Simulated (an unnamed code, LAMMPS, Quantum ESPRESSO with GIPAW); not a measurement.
# P4Si3Ca2Na4O20: from melt to NMR spectrum, part 2 of 3

LAMMPS, the unnamed code and Quantum ESPRESSO with GIPAW; PBE.

So far: Making the glass; Relaxing the model.

**3. Field gradients**

Quadrupolar couplings follow from the ground-state density, with its shape near the nuclei restored by PAW, so they come from a single point.

This step: DFT, PBE, plane waves, PAW, scalar-relativistic, field gradients; PAW set soft_1, on the relaxed atoms.

input.yaml

```yaml
crystal:
  lattice:
    - [8.49392292, 0.13495719, -0.1618471]
    - [0.13495719, 7.08845907, -0.0526084]
    - [-0.1618471, -0.0526084, 7.79993514]
  atoms:
    - { symbol: P, position: [0.68149297, 0.91198292, 0.88638344] }
    - { symbol: P, position: [0.51395231, 0.37241188, 0.54011099] }
[... 25 atom lines left out ...]
    - { symbol: O, position: [0.81628206, 0.92782675, 0.31237169] }
    - { symbol: O, position: [0.12337577, 0.33625751, 0.13839134] }
    - { symbol: O, position: [0.48558823, 0.48466985, 0.37506553] }
    - { symbol: O, position: [0.80797101, 0.40290998, 0.15208118] }
    - { symbol: O, position: [0.01890162, 0.67310739, 0.21760834] }
    - { symbol: O, position: [0.74231366, 0.86492137, 0.71158883] }
  symmetry: { detect: false }
kpoints:
  mp_grid: { grid: [2, 2, 2] }
scf:
  occupations: { method: fixed }
hamiltonian:
  xc: pbe
  pseudopotentials: { kind: paw, frozen_core: stored, paw: { folder: soft_1 } }
output:
  forces: true
  stress: true
  efg: { quadrupole_moments_barn: { Ca: -0.0408, Na: 0.104, O: -0.02558 } }
  write_density: true
  write_potential: true
  elf: true
  volumetric_format: npy
```

Command:

```console
dft run input.yaml --threads 4 --pin off --max-ram 16384MiB --backend cpu --events-out ev --progress --plain --runs-dir out
```

The program printed:

```text
[... set-up, SCF cycles and energies left out ...]
--- PAW observables at the nuclei: V_zz in 10²¹ V/m², potentials from the cell's mean, atoms counted from 1 ---
  atom   1  P  V_zz =    -6.326876   η = 0.9244   by run symmetry: not_imposed
            electrostatic potential = -1486.700376 V   contact ρ = none
  atom   2  P  V_zz =    +6.515048   η = 0.2377   by run symmetry: not_imposed
            electrostatic potential = -1487.721774 V   contact ρ = none
  atom   3  P  V_zz =    -4.305950   η = 0.9353   by run symmetry: not_imposed
            electrostatic potential = -1485.890346 V   contact ρ = none
  atom   4  P  V_zz =    -6.653204   η = 0.6137   by run symmetry: not_imposed
            electrostatic potential = -1487.264651 V   contact ρ = none
  atom   5  Si V_zz =    -5.038793   η = 0.3991   by run symmetry: not_imposed
            electrostatic potential = -1354.420113 V   contact ρ = none
  atom   6  Si V_zz =    +4.038518   η = 0.4301   by run symmetry: not_imposed
            electrostatic potential = -1353.846231 V   contact ρ = none
  atom   7  Si V_zz =    -6.148083   η = 0.7240   by run symmetry: not_imposed
            electrostatic potential = -1355.052409 V   contact ρ = none
  atom   8  Ca V_zz =    -3.303820   η = 0.5345   by run symmetry: not_imposed   C_q = +3.2593 MHz
            electrostatic potential = -2212.124586 V   contact ρ = none
  atom   9  Ca V_zz =    -5.910455   η = 0.2599   by run symmetry: not_imposed   C_q = +5.8309 MHz
            electrostatic potential = -2211.415532 V   contact ρ = none
  atom  10  Na V_zz =    -0.877051   η = 0.7319   by run symmetry: not_imposed   C_q = -2.2055 MHz
            electrostatic potential = -977.219454 V   contact ρ = none
  atom  11  Na V_zz =    -2.230758   η = 0.1809   by run symmetry: not_imposed   C_q = -5.6097 MHz
            electrostatic potential = -977.196283 V   contact ρ = none
  atom  12  Na V_zz =    -1.833244   η = 0.3181   by run symmetry: not_imposed   C_q = -4.6101 MHz
            electrostatic potential = -976.745576 V   contact ρ = none
  atom  13  Na V_zz =    +1.265343   η = 0.6480   by run symmetry: not_imposed   C_q = +3.1820 MHz
            electrostatic potential = -977.401906 V   contact ρ = none
  atom  14  O  V_zz =    +8.883598   η = 0.1233   by run symmetry: not_imposed   C_q = -5.4947 MHz
            electrostatic potential = -619.543858 V   contact ρ = none
  atom  15  O  V_zz =   +14.041322   η = 0.0950   by run symmetry: not_imposed   C_q = -8.6849 MHz
            electrostatic potential = -617.593555 V   contact ρ = none
  atom  16  O  V_zz =    +5.813189   η = 0.1577   by run symmetry: not_imposed   C_q = -3.5956 MHz
            electrostatic potential = -619.380154 V   contact ρ = none
  atom  17  O  V_zz =    +8.657368   η = 0.1554   by run symmetry: not_imposed   C_q = -5.3548 MHz
            electrostatic potential = -619.546268 V   contact ρ = none
  atom  18  O  V_zz =   +13.203669   η = 0.7019   by run symmetry: not_imposed   C_q = -8.1668 MHz
            electrostatic potential = -617.099650 V   contact ρ = none
  atom  19  O  V_zz =    +8.752628   η = 0.2210   by run symmetry: not_imposed   C_q = -5.4137 MHz
            electrostatic potential = -619.493080 V   contact ρ = none
  atom  20  O  V_zz =    +8.890714   η = 0.2273   by run symmetry: not_imposed   C_q = -5.4991 MHz
            electrostatic potential = -618.944793 V   contact ρ = none
  atom  21  O  V_zz =   +11.795465   η = 0.5047   by run symmetry: not_imposed   C_q = -7.2958 MHz
            electrostatic potential = -617.902130 V   contact ρ = none
  atom  22  O  V_zz =    +5.310625   η = 0.4572   by run symmetry: not_imposed   C_q = -3.2847 MHz
            electrostatic potential = -620.287073 V   contact ρ = none
  atom  23  O  V_zz =   +13.411151   η = 0.5975   by run symmetry: not_imposed   C_q = -8.2951 MHz
            electrostatic potential = -617.906289 V   contact ρ = none
  atom  24  O  V_zz =   +10.053004   η = 0.2987   by run symmetry: not_imposed   C_q = -6.2180 MHz
            electrostatic potential = -618.449942 V   contact ρ = none
  atom  25  O  V_zz =   +11.491529   η = 0.3427   by run symmetry: not_imposed   C_q = -7.1078 MHz
            electrostatic potential = -618.215158 V   contact ρ = none
  atom  26  O  V_zz =    +4.813754   η = 0.8046   by run symmetry: not_imposed   C_q = -2.9774 MHz
            electrostatic potential = -620.418372 V   contact ρ = none
  atom  27  O  V_zz =    +8.204992   η = 0.2253   by run symmetry: not_imposed   C_q = -5.0750 MHz
            electrostatic potential = -619.622005 V   contact ρ = none
  atom  28  O  V_zz =    +8.874724   η = 0.0547   by run symmetry: not_imposed   C_q = -5.4892 MHz
            electrostatic potential = -618.638912 V   contact ρ = none
  atom  29  O  V_zz =    +9.051461   η = 0.6324   by run symmetry: not_imposed   C_q = -5.5985 MHz
            electrostatic potential = -618.589980 V   contact ρ = none
  atom  30  O  V_zz =    +8.806967   η = 0.1413   by run symmetry: not_imposed   C_q = -5.4473 MHz
            electrostatic potential = -619.587678 V   contact ρ = none
  atom  31  O  V_zz =    +5.222318   η = 0.0960   by run symmetry: not_imposed   C_q = -3.2301 MHz
            electrostatic potential = -620.252731 V   contact ρ = none
  atom  32  O  V_zz =   +12.036812   η = 0.4464   by run symmetry: not_imposed   C_q = -7.4450 MHz
            electrostatic potential = -617.691248 V   contact ρ = none
  atom  33  O  V_zz =    +8.995389   η = 0.2291   by run symmetry: not_imposed   C_q = -5.5638 MHz
            electrostatic potential = -619.027330 V   contact ρ = none
--- Band table (eV; the first three rows and the last of 8) ---
[...]
```

Wall time 7.8 s (4 threads of Intel Xeon 6975P-C (Granite Rapids), shared host); peak memory 1.6 GiB.

The largest coupling is 8.7 MHz, on O15 (bridging P-O-Si).

**4. The SCF step for GIPAW**

The magnetic response is built on the occupied wave functions of its own program, converged tightly since errors pass straight into the currents.

A patched development version of Quantum ESPRESSO. The PAW files were made with ld1.x from the pslibrary 1.0.0 recipes, with GIPAW reconstruction switched on.

scf.in

```
&control
  calculation = 'scf'
  prefix = 'x'
  outdir = './tmp/'
  pseudo_dir = './'
/
&system
  ibrav = 0
  nat = 33
  ntyp = 5
  ecutwfc = 70
  ecutrho = 420
  nbnd = 104
  nosym = .true.
/
&electrons
  conv_thr = 1.0d-09
  mixing_beta = 0.7
  electron_maxstep = 100
/
ATOMIC_SPECIES
  P 30.974 P.pbe-n-kjpaw_psl.1.0.0-gipaw.UPF
  Si 28.085 Si.pbe-n-kjpaw_psl.1.0.0-gipaw.UPF
  Ca 40.078 Ca.pbe-spn-kjpaw_psl.1.0.0-gipaw.UPF
  Na 22.990 Na.pbe-spn-kjpaw_psl.1.0.0-gipaw.UPF
  O 15.999 O.pbe-n-kjpaw_psl.1.0.0-gipaw.UPF
CELL_PARAMETERS angstrom
  8.49392292 0.13495719 -0.16184710
  0.13495719 7.08845907 -0.05260840
  -0.16184710 -0.05260840 7.79993514
ATOMIC_POSITIONS crystal
  P 0.68149297 0.91198292 0.88638344
  P 0.51395231 0.37241188 0.54011099
  P 0.91390946 0.84918324 0.16914646
  P 0.31987631 0.03312582 0.48998058
  Si 0.33578379 0.87521693 0.84881504
  Si 0.10021712 0.17148615 -0.01156622
  Si -0.02730587 0.43677593 0.25058993
  Ca 0.90971172 0.11511215 0.55696614
  Ca 0.74911586 0.40960833 0.87506938
  Na 0.60886954 0.76862412 0.46317871
  Na 0.16359267 0.48133561 0.67858430
  Na 0.30302455 0.60791699 0.16301584
  Na 0.61568717 0.18828908 0.23016879
  O 0.14530157 1.00556943 0.47722211
  O 0.02065501 -0.00605644 0.09246247
  O -0.00808166 0.24678033 0.82731556
  O 0.41743129 0.98037285 0.33795276
  O 0.79931691 0.77895649 0.01358614
  O 0.65515372 0.23203740 0.53465913
  O 0.67866036 1.11497015 0.94620499
  O 0.52021690 0.82478836 0.93411547
  O -0.00955521 0.39863063 0.45078105
  O 0.35043901 0.24925083 0.55375541
  O 0.27159628 0.08237872 0.92868744
  O 0.39005464 0.91187614 0.64840594
  O 0.22811094 0.70532145 0.88194970
  O 0.52295030 0.49137867 0.70464152
  O 0.81628206 0.92782675 0.31237169
  O 0.12337577 0.33625751 0.13839134
  O 0.48558823 0.48466985 0.37506553
  O 0.80797101 0.40290998 0.15208118
  O 0.01890162 0.67310739 0.21760834
  O 0.74231366 0.86492137 0.71158883
K_POINTS automatic
  2 2 2 1 1 1
```

Command:

```console
mpirun -np 4 pw.x -nk 2 -in scf.in > scf.out
```

The program printed:

```text
bravais-lattice index     =            0
     lattice parameter (alat)  =      16.0561  a.u.
     unit-cell volume          =    3166.8313 (a.u.)^3
     number of atoms/cell      =           33
     number of atomic types    =            5
     number of electrons       =       208.00
     number of Kohn-Sham states=          104
     kinetic-energy cutoff     =      70.0000  Ry
     charge density cutoff     =     420.0000  Ry
     scf convergence threshold =      1.0E-09
     mixing beta               =       0.7000
     number of iterations used =            8  plain     mixing
     Exchange-correlation= SLA-PW-PBX-PBC
                           (   1   4   3   4   0   0   0)
[...]
P                 5.00    30.97400     P ( 1.00)
     Si                4.00    28.08500     Si( 1.00)
     Ca               10.00    40.07800     Ca( 1.00)
     Na                9.00    22.99000     Na( 1.00)
     O                 6.00    15.99900     O ( 1.00)

     No symmetry found
[...]
number of k points=     4
[...]
Dense  grid:   460395 G-vectors     FFT dimensions: ( 108,  90, 100)

     Smooth grid:   250623 G-vectors     FFT dimensions: (  90,  72,  80)

     Check: negative core charge=   -0.000001

     Initial potential from superposition of free atoms

     starting charge     207.9628, renormalised to     208.0000
     Starting wfcs are  144 randomized atomic wfcs

     Self-consistent Calculation

     iteration #  1     ecut=    70.00 Ry     beta= 0.70
     Davidson diagonalization with overlap
     ethr =  1.00E-02,  avg # of iterations =  2.0

     total energy              =   -1895.69871709 Ry
     estimated scf accuracy    <      10.69196102 Ry

     iteration #  2     ecut=    70.00 Ry     beta= 0.70
     Davidson diagonalization with overlap
     ethr =  5.14E-03,  avg # of iterations =  6.8

     total energy              =   -1900.81358087 Ry
     estimated scf accuracy    <       8.52770403 Ry

     iteration #  3     ecut=    70.00 Ry     beta= 0.70
     Davidson diagonalization with overlap
     ethr =  4.10E-03,  avg # of iterations =  2.0

     total energy              =   -1900.47015635 Ry
     estimated scf accuracy    <       2.35618160 Ry

     iteration #  4     ecut=    70.00 Ry     beta= 0.70
     Davidson diagonalization with overlap
     ethr =  1.13E-03,  avg # of iterations =  6.0

     total energy              =   -1902.77981045 Ry
     estimated scf accuracy    <       1.42883528 Ry

     iteration #  5     ecut=    70.00 Ry     beta= 0.70
     Davidson diagonalization with overlap
     ethr =  6.87E-04,  avg # of iterations =  1.0

     total energy              =   -1902.19852791 Ry
     estimated scf accuracy    <       0.90838073 Ry

     iteration #  6     ecut=    70.00 Ry     beta= 0.70
     Davidson diagonalization with overlap
     ethr =  4.37E-04,  avg # of iterations =  8.5

     total energy              =   -1902.64631826 Ry
     estimated scf accuracy    <       1.04218061 Ry

[...]
total energy              =   -1902.68877006 Ry
[...]
iteration # 31     ecut=    70.00 Ry     beta= 0.70
     Davidson diagonalization with overlap
     ethr =  2.40E-11,  avg # of iterations =  5.0

     total energy              =   -1902.68877007 Ry
     estimated scf accuracy    <       0.00000001 Ry

     iteration # 32     ecut=    70.00 Ry     beta= 0.70
     Davidson diagonalization with overlap
     ethr =  6.46E-12,  avg # of iterations =  6.5

     total energy              =   -1902.68877007 Ry
     estimated scf accuracy    <          2.6E-09 Ry

     iteration # 33     ecut=    70.00 Ry     beta= 0.70
     Davidson diagonalization with overlap
     ethr =  1.27E-12,  avg # of iterations =  8.0

     End of self-consistent calculation
     [one-electron energies left out]

!    total energy              =   -1902.68877008 Ry
     total all-electron energy =    -11511.333641 Ry
     estimated scf accuracy    <          7.9E-10 Ry

     The total energy is the sum of the following terms:
     one-electron contribution =    -751.88665204 Ry
     hartree contribution      =     482.52770989 Ry
     xc contribution           =    -271.87801365 Ry
     ewald contribution        =    -714.65763743 Ry
     one-center paw contrib.   =    -646.79417683 Ry

     convergence has been achieved in  33 iterations
[...]
JOB DONE.
```

(Continued in part 3 of 3.)

[Banner, clock, file and message-heading lines were taken out of the pw.x and gipaw.x logs.]

[Logs are printed without paths, hosts, clocks, repeated set-up lines and the standing remarks that a program may print on its own settings, such as how far it seeks lower states.]

[Hosts, paths, dates, database ids (printed as entryN), source tags and the programs' standing remarks are cut or masked in the printed files.]

[Where a shifted k mesh is named, it is that of the shielding runs; field gradients and relaxations by the unnamed code can have run on the unshifted mesh.]

[This study's Quantum ESPRESSO runs used a patched development version (8.0dev).]
